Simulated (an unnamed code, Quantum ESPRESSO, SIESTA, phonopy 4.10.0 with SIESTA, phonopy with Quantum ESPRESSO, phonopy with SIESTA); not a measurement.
# RbH3Pb (Pm-3m): what a setting does to phonons from forces, part 3 of 3

Which setting is enough for the force constants of RbH3Pb (Pm-3m)?

Quantum ESPRESSO 7.5; DFT PBEsol, plane waves, GBRV ultrasoft pseudopotentials (first level; the others are named where they enter).

So far, highest optical zone-centre mode (no LO-TO term) (cm⁻¹): step 5 (force constants by phonopy, Quantum ESPRESSO PBEsol (own cell)) 379; step 7 (force constants by phonopy, k mesh 8×8×8) 486; step 10 (force constants by phonopy, k mesh 2×2×2) 72.0; step 13 (force constants by phonopy, k mesh 3×3×3) 207; step 16 (force constants by phonopy, k mesh 4×4×4) 363.

The structure was built from a prototype and need not be the compound's stable phase.

## (18) Displaced cells, k mesh 6×6×6

Level of this step: DFT PBEsol, numerical atomic orbitals (SZP), PseudoDojo norm-conserving pseudopotentials converted to PSML (SIESTA).

forces.py

```python
import os
import numpy as np
from ase.io import read, write
from ase.units import Rydberg
from ase.calculators.siesta import Siesta
from ase.calculators.siesta.parameters import Species
from glob import glob

def calculator(label):
    return Siesta(label='siesta', directory=label, command='mpirun -n 4 siesta < PREFIX.fdf > PREFIX.out', xc='PBEsol', basis_set='SZP',
                  energy_shift=0.002 * Rydberg, mesh_cutoff=800 * Rydberg, spin='non-polarized', pseudo_path=os.path.abspath('pseudo'), symlink_pseudos=True,
                  species=[Species(symbol=e, basis_set='SZP', pseudopotential=e + '.psml') for e in ['Rb', 'Pb', 'H']],
                  fdf_arguments={'kgrid.MonkhorstPack': ['6 0 0 0.0', '0 6 0 0.0', '0 0 6 0.0'], 'SCF.DM.Tolerance': 1e-6, 'MaxSCFIterations': 200, 'SCF.MustConverge': True,
                                 'ElectronicTemperature': '0.01 eV', 'SCF.Mixer.Weight': 0.2, 'SCF.Mixer.History': 8, 'Diag.ParallelOverK': True,
                                 'Grid.CellSampling': ['0.5 0.5 0.0', '0.5 0.0 0.5', '0.0 0.5 0.5']})

forces = []
for name in sorted(glob('POSCAR-*')):
    atoms = read(name, format='vasp')
    atoms.calc = calculator(name.replace('POSCAR', 'disp'))
    forces.append(atoms.get_forces())
    print(name, 'energy', round(atoms.get_potential_energy(), 6), 'eV  largest force', round(float(abs(forces[-1]).max()), 5), 'eV/A', flush=True)
np.save('forces.npy', np.array(forces))
```

POSCAR

```
Rb Pb H 
 1.0000000000000000
     4.5308107000000017    0.0000000000000000    0.0000000000000000
     0.0000000000000000    4.5308107000000017    0.0000000000000000
     0.0000000000000000    0.0000000000000000    4.5308107000000017
 Rb  Pb  H  
   1   1   3
Direct
  0.0000000000000000  0.0000000000000000  0.0000000000000000
  0.5000000000000000  0.5000000000000000  0.5000000000000000
  0.5000000000000000  0.5000000000000000  0.0000000000000000
  0.5000000000000000  0.0000000000000000  0.5000000000000000
  0.0000000000000000  0.5000000000000000  0.5000000000000000
```

displace.py

```python
import phonopy
from phonopy.interface.calculator import read_crystal_structure, write_supercells_with_displacements

cell, info = read_crystal_structure('POSCAR', interface_mode='vasp')
ph = phonopy.Phonopy(cell, supercell_matrix=[1, 1, 1], primitive_matrix='P')
ph.generate_displacements(distance=0.02)
write_supercells_with_displacements('vasp', ph.supercell, ph.supercells_with_displacements)
ph.save('phonopy_disp.yaml')
print(len(ph.supercells_with_displacements), 'displaced supercells of', len(ph.supercell), 'atoms')
```

The run is started by

```
> python displace.py
> python forces.py
```

The log of the run:

```text
POSCAR-001 energy -2693.786167 eV  largest force 0.02433 eV/A
POSCAR-002 energy -2693.786202 eV  largest force 0.03893 eV/A
POSCAR-003 energy -2693.786685 eV  largest force 0.04748 eV/A
```

The largest force components lie between 0.024 and 0.047 eV/Å.

## (19) Force constants by phonopy, k mesh 6×6×6

phonons.py

```python
import numpy as np
import phonopy

ph = phonopy.load('phonopy_disp.yaml', produce_fc=False, is_nac=False)
f = np.load('forces.npy')
ph.forces = f - f.mean(axis=1, keepdims=True)
ph.produce_force_constants()
ph.symmetrize_force_constants()
ph.run_qpoints([[0, 0, 0]])
print('THz', np.round(ph.qpoints.frequencies[0], 3))
ph.set_irreps([0, 0, 0], degeneracy_tolerance=0.05)
ph.show_irreps()
```

The run is started by

```
> python phonons.py
```

The log of the run:

```text
THz [-29.133 -29.133 -29.133  -0.     -0.      0.      2.18    2.18    2.18
  10.61   10.61   10.61   13.739  13.739  13.739]

-------------------------------
  Irreducible representations
-------------------------------
q-point: [0. 0. 0.]
Point group: m-3m
Point group at q-point: m-3m

Original rotation matrices:

     1         2         3         4         5         6
 --------  --------  --------  --------  --------  --------
  1  0  0  -1  0  0   0 -1  0   0  1  0  -1  0  0   1  0  0
  0  1  0   0 -1  0   1  0  0  -1  0  0   0 -1  0   0  1  0
  0  0  1   0  0 -1   0  0  1   0  0 -1   0  0  1   0  0 -1

     7         8         9        10        11        12
 --------  --------  --------  --------  --------  --------
[...]
13        14        15        16        17        18
 --------  --------  --------  --------  --------  --------
[...]
37        38        39        40        41        42
[...]
43        44        45        46        47        48
[...]
Transformation matrix:

 1.000  0.000  0.000
[...]
C2        sgd       C3        S6        C4        S4
[...]
C3        S6        C2        sgd       C3        S6
[...]
C4        S4        C3        S6        C4        S4
[...]
C3        S6        C2        sgd       C3        S6
 --------  --------  --------  --------  --------  --------
[...]
C2        sgd       C3        S6        C4        S4
 --------  --------  --------  --------  --------  --------
[...]
0  0 -1   0  0  1   0  0 -1   0  0  1   0  0 -1   0  0  1
  0 -1  0   0  1  0  -1  0  0   1  0  0   0  1  0   0 -1  0

Character table:

  1 ( -29.133): T1u
    ( 3,   0.0) ( 3, 180.0) ( 1,   0.0) ( 1, 180.0) ( 1, 180.0) ( 1,   0.0)
    ( 1,   0.0) ( 1, 180.0) ( 1, 180.0) ( 1,   0.0) ( 1, 180.0) ( 1,   0.0)
    ( 1, 180.0) ( 1,   0.0) ( 1, 180.0) ( 1,   0.0) ( 0,   0.0) ( 0,   0.0)
[...]
4 (  -0.000): T1u
[...]
7 (   2.180): T1u
[...]
10 (  10.610): T2u
[...]
13 (  13.739): T1u
[...]
( 0,   0.0) ( 0,   0.0) ( 1, 180.0) ( 1,   0.0) ( 0,   0.0) ( 0,   0.0)
    ( 1, 180.0) ( 1,   0.0) ( 0,   0.0) ( 0,   0.0) ( 1,   0.0) ( 1, 180.0)
```

The highest optical mode goes from 379 cm⁻¹ in the first run to 458 cm⁻¹ in the same cell.

## (20) The two compared: Quantum ESPRESSO PBEsol GBRV ultrasoft 40 (own cell) and SIESTA PBEsol SZP, k 6x6x6

Worked out from the results:

```yaml
root_mean_square_difference: 216.6 cm⁻¹
largest_difference: 380.8 cm⁻¹
```

Optical modes, paired by symmetry label. Frequencies side by side, by row:

| q (reciprocal lattice) | mode | Quantum ESPRESSO PBEsol GBRV ultrasoft 40 (own cell) (cm⁻¹) | SIESTA PBEsol SZP, k 6x6x6 (cm⁻¹) |
| --- | --- | --- | --- |
| 0 0 0 | 1 | -1162 | -971.8 |
| 0 0 0 | 2 | -1162 | -971.8 |
| 0 0 0 | 3 | -1162 | -971.8 |
| 0 0 0 | 4 | -26.94 | 353.9 |
| 0 0 0 | 5 | -26.94 | 353.9 |
| 0 0 0 | 6 | -26.94 | 353.9 |
| 0 0 0 | 10 | 57.38 | 72.73 |
| 0 0 0 | 11 | 57.38 | 72.73 |
| 0 0 0 | 12 | 57.38 | 72.73 |
| 0 0 0 | 13 | 379.3 | 458.3 |
| 0 0 0 | 14 | 379.3 | 458.3 |
| 0 0 0 | 15 | 379.3 | 458.3 |

The largest difference on the solved modes is 380.8 cm⁻¹, 33 % of the first level's largest frequency in size, on a mode that goes from 27i to 354 cm⁻¹.

## (21) The ladder

Results are set side by side.

Optical modes at the zone centre, no LO-TO term. Levels:

| level | volume (Å³/atom) | highest (cm⁻¹) | median (cm⁻¹) | lowest optical (cm⁻¹) | imaginary modes |
| --- | --- | --- | --- | --- | --- |
| Quantum ESPRESSO PBEsol GBRV ultrasoft 40 (own cell) | 18.6 | 379.3 | 15.2 | -1162 | 6 |
| SIESTA PBEsol SZP, k 8x8x8 | 18.6 | 485.8 | 248.9 | -845.2 | 3 |
| SIESTA PBEsol SZP, k 2x2x2 | 18.6 | 72 | -657.2 | -2252 | 9 |
| SIESTA PBEsol SZP, k 3x3x3 | 18.6 | 207.4 | -232.7 | -1560 | 6 |
| SIESTA PBEsol SZP, k 4x4x4 | 18.6 | 362.8 | -83.6 | -1304 | 6 |
| SIESTA PBEsol SZP, k 6x6x6 | 18.6 | 458.3 | 213.3 | -971.8 | 3 |

The highest mode spans 72.0 to 485.8 cm⁻¹ over the rows.

## (22) Results

| Quantity | Value |
| --- | --- |
| space group after relaxation | Pm-3m |
| highest and lowest optical mode, Quantum ESPRESSO PBEsol GBRV ultrasoft 40 (own cell) | 379 and -1162 cm⁻¹ |
| highest and lowest optical mode, SIESTA PBEsol SZP, k 8x8x8 | 486 and -845 cm⁻¹ |
| highest and lowest optical mode, SIESTA PBEsol SZP, k 2x2x2 | 72 and -2252 cm⁻¹ |
| highest and lowest optical mode, SIESTA PBEsol SZP, k 3x3x3 | 207 and -1560 cm⁻¹ |
| highest and lowest optical mode, SIESTA PBEsol SZP, k 4x4x4 | 363 and -1304 cm⁻¹ |
| highest and lowest optical mode, SIESTA PBEsol SZP, k 6x6x6 | 458 and -972 cm⁻¹ |
| highest optical zone-centre mode (no LO-TO term) (first level) | 379.3 cm⁻¹ |

What this shows: No other member holds the modes within 12 cm⁻¹ of k 8x8x8; the nearest moves one by 126.5 cm⁻¹, so the series doesn't show convergence. Against the plane-wave reference k 8x8x8 misses by 24 % of its largest frequency in size (root mean square), an offset that the series doesn't resolve (program, basis, potentials); k 4x4x4 comes nearer, at 11 %. With Quantum ESPRESSO PBEsol the optical modes of RbH3Pb at the zone centre run from 1162i to 379 cm⁻¹, so the structure is a saddle point at this level. Without the LO-TO term the highest polar mode is the transverse one. Every level has imaginary modes at the zone centre, so this structure is a saddle point. All members share one cell. These are harmonic frequencies at zero temperature: anharmonic shifts and linewidths and thermal expansion are left out. Spin-orbit coupling is left out, which can matter for the heavy elements here. The unnamed code's run uses PAW files made for PBE under another functional. The structure is a hypothetical one, built on a prototype.

[Host names and launcher messages were left out of these logs when they were recorded.]

[Logs are printed without paths, hosts, clocks, repeated set-up lines and the standing remarks that a program may print on its own settings, such as how far it seeks lower states.]

[Hosts, paths, dates, database ids (printed as entryN), source tags and the programs' standing remarks are cut or masked in the printed files.]
